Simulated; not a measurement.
# GaN (honeycomb bilayer): band gap by G0W0 on PBE

Aim: the quasiparticle gap of GaN (honeycomb bilayer), starting from PBE.

Program: an electronic-structure code. Level of theory: PBE, then G0W0 on it, plane waves, PAW. Results are calculated unless marked as measured.

Report form: the programs' logs are mostly left out.

### Step 1. The starting structure

The cell holds 4 atoms: 2 Ga and 2 N. Cell: a = 3.267 Å, b = 3.267 Å, c = 28.100 Å, α = 90.0°, β = 90.0°, γ = 120.0°. Regions: layer 1 (GaN-hc), 2 atoms (1 Ga and 1 N); layer 2 (GaN-hc), 2 atoms (1 Ga and 1 N). Vacuum lies along c.

The structure was relaxed with PBE-D3(BJ). The runs that relaxed it are not among those shown. The Coulomb interaction is cut off across the vacuum.

### Step 2. The PBE band structure

Levels along a band path, at the cheap level, show where the edges lie and whether the meshes to come will hold them.

This step: DFT, PBE, plane waves, PAW; PAW set soft_1.

Input file input.yaml:

```yaml
crystal:
  lattice:
    - [3.2666679666, 0.0, 0.0]
    - [-1.6333339833, 2.8290174448, 0.0]
    - [0.0, 0.0, 28.1]
  atoms:
    - { symbol: Ga, position: [0.3333333333, 0.6666666667, 0.4589579169] }
    - { symbol: "N", position: [0.6666666667, 0.3333333333, 0.4564219099] }
    - { symbol: Ga, position: [0.6666666667, 0.3333333333, 0.5410420831] }
    - { symbol: "N", position: [0.3333333333, 0.6666666667, 0.5435780901] }
  periodic: [true, true, false]
kpoints:
  mp_grid: { grid: [6, 6, 1] }
  band_path:
    path:
      - [0, 0, 0]
      - [0.5, 0, 0]
      - [0.3333333333333, 0.3333333333333, 0]
      - [0, 0, 0]
    npoints: 10
hamiltonian:
  xc: pbe
  pseudopotentials: { kind: paw, paw: { folder: soft_1 } }
scf:
  occupations: { method: fermi_dirac, width: 0.02 }
  n_extra_bands: 5
output:
  eigenvalues: true
  write_density: true
  write_potential: true
  elf: true
  volumetric_format: npy
```

Started as:

```bash
$ dft run input.yaml --threads 4 --pin off --max-ram 17510MiB --backend cpu --events-out ev --progress --plain --runs-dir out
```

The job ended after 3.4 s (4 threads of Arm Neoverse N1, shared host; peak memory 0.52 GiB; 13 s of CPU time).

Numbers from this step:

| Property | Result |
| --- | --- |
| filled bands | 18 |
| gap | 2.041 eV |
| valence top at | k = (0.200, 0.200, 0.000) |
| conduction bottom at | Γ |
| least direct gap | 2.382 eV |
| cell height | 28.1 Å |
| thickness between outer atoms | 2.449 Å |
| ionisation potential (top face) | 5.331 eV |
| electron affinity (top face) | 3.290 eV |

The gap is indirect, with the least direct gap 0.34 eV higher.

Electronic bands along the path, in eV, zero at the top of the highest nominally filled band:

```csv
point,band 15,band 16,band 17,band 18,band 19,band 20,band 21,band 22
Γ,-0.92,-0.92,-0.34,-0.34,2.04,3.64,4.78,5.09
halfway,-2.77,-1.94,-1.13,-0.20,4.19,4.52,5.75,6.30
M,-2.76,-1.84,-1.63,-0.28,4.04,5.33,6.26,6.30
halfway,-3.89,-2.81,-1.32,-0.28,4.98,6.19,6.61,7.11
K,-5.03,-3.68,-0.69,-0.69,6.03,6.03,7.76,7.88
halfway,-2.84,-2.41,-1.74,-0.06,4.79,4.80,6.47,6.64
Γ,-0.92,-0.92,-0.34,-0.34,2.04,3.64,4.78,5.09
```

Electrostatic potential energy in the ca plane at fractional y = 0.333, with atoms of N and Ga within 0.2 Å of it. With pseudopotentials it is smooth inside the atoms' cores, unlike the true potential.

Ten even steps from '0' (-16 eV) to '9' (1 eV), each cell a mean:
```
99999999999999999999852477522225899999999999
99999999999999999999500056259951689999999999
99999999999999999999300036179981689999999999
99999999999999999999600057249952689999999999
99999999999999999999853477622236899999999999
99999999999999999998742357776678999999999999
99999999999999999988631257887789999999999999
99999999999999999998753467765578999999999999
```
Columns run along c (16.0 Å, from fractional 0.17 to 0.74 of the cell; values clipped at the 3rd and 97th percentile), rows up along a (3.3 Å). Atoms in or near the plane, at fractional coordinates: N at (0.46, 0.67), Ga at (0.54, 0.67).

Valence density in the ca plane at fractional y = 0.333, with atoms of N and Ga within 0.2 Å of it. It is the smooth field of the valence electrons, not physical close to the nuclei.

Values in e/Å³, 5 rows by 16 columns, each cell a mean:
```
 0  0  0  0  0  0  0  1  1  0  2  0  0  0  0  0
 0  0  0  0  0  0  0  1  3  1 18  1  0  0  0  0
 0  0  0  0  0  0  0  1  1  0  2  0  0  0  0  0
 0  0  0  0  0  0  0  0  0  0  0  0  0  0  0  0
 0  0  0  0  0  0  0  0  0  0  0  0  0  0  0  0
```
Columns run along c (16.0 Å, from fractional 0.17 to 0.74 of the cell), rows up along a (3.3 Å). Atoms in or near the plane, at fractional coordinates: N at (0.46, 0.67), Ga at (0.54, 0.67).

### Step 3. One-shot GW

G0W0 replaces the xc potential by the self-energy, built once from these orbitals. Only a window of levels is corrected, while the sums run over the empty bands that the input names. This step takes PAW set soft_1 files.

This step: G0W0 on PBE, plane waves, PAW; PAW set soft_1.

input.yaml, the sections that differ from step 2:

```yaml
kpoints:
  mp_grid: { grid: [6, 6, 1] }
scf:
  occupations: { method: fixed }
  convergence: { dr2_threshold: 1.0e-10 }
gw:
  n_empty_bands: 383
  ecut_chi: 75.0
  qp_bands: [v2, c2]
  qp_kpoints: band_edges
  screening: { model: contour_deformation }
# crystal, hamiltonian: as in step 2
# output: removed
```

Run time: 2.3 min. Hardware: 4 threads; peak memory 1.9 GiB.

This step gave:

```yaml
bands_summed: 401
plane_waves_in_the_screening_matrix: 363
q_points_in_the_mesh: 36
g0w0_gap_on_the_mesh: 3.755 eV
k_of_the_valence_top: 0.1667, 0.1667, 0
k_of_the_conduction_bottom: 0, 0, 0
starting_gap_on_the_mesh: 2.104 eV
z_at_the_valence_top: 0.7470
z_at_the_conduction_bottom: 0.8024
least_direct_g0w0_gap_on_the_computed_points: 4.038 eV
```

The gap on the mesh goes from 2.10 eV to 3.75 eV, a correction of +1.65 eV. Between the two edge states, bare exchange in place of the xc potential would open the gap by 7.74 eV, and correlation takes back 6.09 eV. The start differs from the 2.04 eV found before because this mesh misses an edge.

Limits: finite bands, cutoff and mesh; coarse mesh for a sheet; no spin-orbit coupling. v1 is the top filled band, c1 the lowest empty one. Levels before and after the correction, in eV, zero at the valence-band top of each column:

```csv
,conduction bottom,valence top
Kohn-Sham,2.10,0.00
G0W0,3.75,0.00
```

```csv
,level,occupation,energy (eV)
Kohn-Sham,Γ v2-v1,2,-0.278
Kohn-Sham,Γ c1,0,2.104
Kohn-Sham,Γ c2,0,3.699
Kohn-Sham,(0.167 0.167 0) v2,2,-1.672
Kohn-Sham,(0.167 0.167 0) v1,2,0.000
Kohn-Sham,(0.167 0.167 0) c1,0,4.855
Kohn-Sham,(0.167 0.167 0) c2,0,4.861
G0W0,Γ v2-v1,2,-0.283
G0W0,Γ c1,0,3.755
G0W0,Γ c2,0,5.689
G0W0,(0.167 0.167 0) v2,2,-1.780
G0W0,(0.167 0.167 0) v1,2,0.000
G0W0,(0.167 0.167 0) c1,0,6.583
G0W0,(0.167 0.167 0) c2,0,6.396
```

How the two edges are built up, in eV (the quasiparticle level is the starting level plus Σx plus Σc less Vxc):

```csv
run,edge,start,Σx,Σc,Vxc,Z,QP
G0W0,valence top,-5.39,-21.13,3.09,-17.33,0.75,-6.10
G0W0,conduction bottom,-3.29,-9.84,-2.99,-13.77,0.80,-2.35
```

The mesh misses an edge: the PBE gap is 2.10 eV on it and 2.04 eV over path and its own mesh together. Taking the shift of +1.65 eV as rigid gives 3.69 eV for the zone.

### Step 4. Spin-orbit coupling

The many-body steps leave out spin-orbit coupling, so its effect is taken from a two-component run, with twice the bands.

This step: DFT, PBE with spin-orbit coupling, plane waves, PAW; PAW set soft_1.

input.yaml: that of step 3 with these lines changed.

```diff
@@ -13,13 +13,19 @@
   mp_grid: { grid: [6, 6, 1] }
+  band_path:
+    path:
+      - [0.0, 0.0, 0.0]
+      - [0.5, 0.0, 0.0]
+      - [0.3333333333, 0.3333333333, 0.0]
+      - [0.2, 0.2, 0.0]
+    npoints: 1
 hamiltonian:
   xc: pbe
-  pseudopotentials: { kind: paw, paw: { folder: soft_1 } }
+  pseudopotentials: { kind: paw_fr, paw: { folder: soft_1 } }
 scf:
   occupations: { method: fixed }
-  convergence: { dr2_threshold: 1.0e-10 }
-gw:
-  n_empty_bands: 383
-  ecut_chi: 75.0
-  qp_bands: [v2, c2]
-  qp_kpoints: band_edges
-  screening: { model: contour_deformation }
+  n_extra_bands: 10
+magnetization:
+  noncollinear: true
+  spin_orbit: true
+output:
+  eigenvalues: true
```

It took 13 s on 4 threads; peak memory 1.1 GiB.

Numbers from this step:

* gap: 2.041 eV
* valence top at: k = (0.200, 0.200, 0.000)
* conduction bottom at: Γ
* least direct gap: 2.379 eV
* cell height: 28.1 Å
* thickness between outer atoms: 2.449 Å
* ionisation potential (top face): 5.331 eV
* electron affinity (top face): 3.290 eV

The gap is that of PBE.

With spin-orbit coupling the PBE gap goes from 2.041 eV to 2.041 eV, a change of +0.0003 eV, read at the same corners and edge points and on the mesh. Added to the G0W0 gap, 3.691 eV (3.755 eV on the mesh, less 0.064 eV for edges off it), it gives 3.692 eV.

### Step 5. Results

| Quantity | Value |
| --- | --- |
| PBE gap | 2.04 eV, indirect |
| G0W0 gap on the mesh | 3.75 eV, from k = (0.167, 0.167, 0.000) to k = Γ |
| G0W0 gap over the zone (rigid shift) | 3.69 eV |
| with the spin-orbit change | 3.69 eV |
| GW settings | 6×6×1 mesh, 383 empty bands, screening to 75 eV, PAW set soft_1 files |
| known limits | not at the basis limit; coarse mesh for a sheet |

**Reading.** The correction moves the gap on the mesh from 2.10 eV to 3.75 eV (+1.65 eV): the valence edge shifts by −0.71 eV and the conduction edge by +0.94 eV on the run's own scale; in a sheet such absolute shifts are far from their band limit. Z is 0.75 and 0.80 at the edges, as usual for well-defined quasiparticles. The GW step took 2.3 min, about 40 times the 3.4 s of the PBE step. The run is at finite bands, cutoff and mesh; with a second rung (172 bands and 41 eV gave 3.60 eV, 401 bands and 75 eV 3.75 eV), a line in one over the bands estimates the limit at 3.87 eV on this mesh. The mesh in the plane is coarse for a sheet; gap and any exciton binding can still move on denser ones.

[Paths, hosts, dates, memory and timing lines, banners, echoed tables and standing remarks are left out of the program output.]

[Logs are printed without paths, hosts, clocks, repeated set-up lines and the standing remarks that a program may print on its own settings, such as how far it seeks lower states.]

[Runs of the session that timed out or met a known fault of the program may be left out.]

[Cells called generated may have been cut or substituted from an entry of the Crystallography Open Database or the Materials Project.]

[Hosts, paths, dates, database ids (printed as entryN), source tags and the programs' standing remarks are cut or masked in the printed files.]
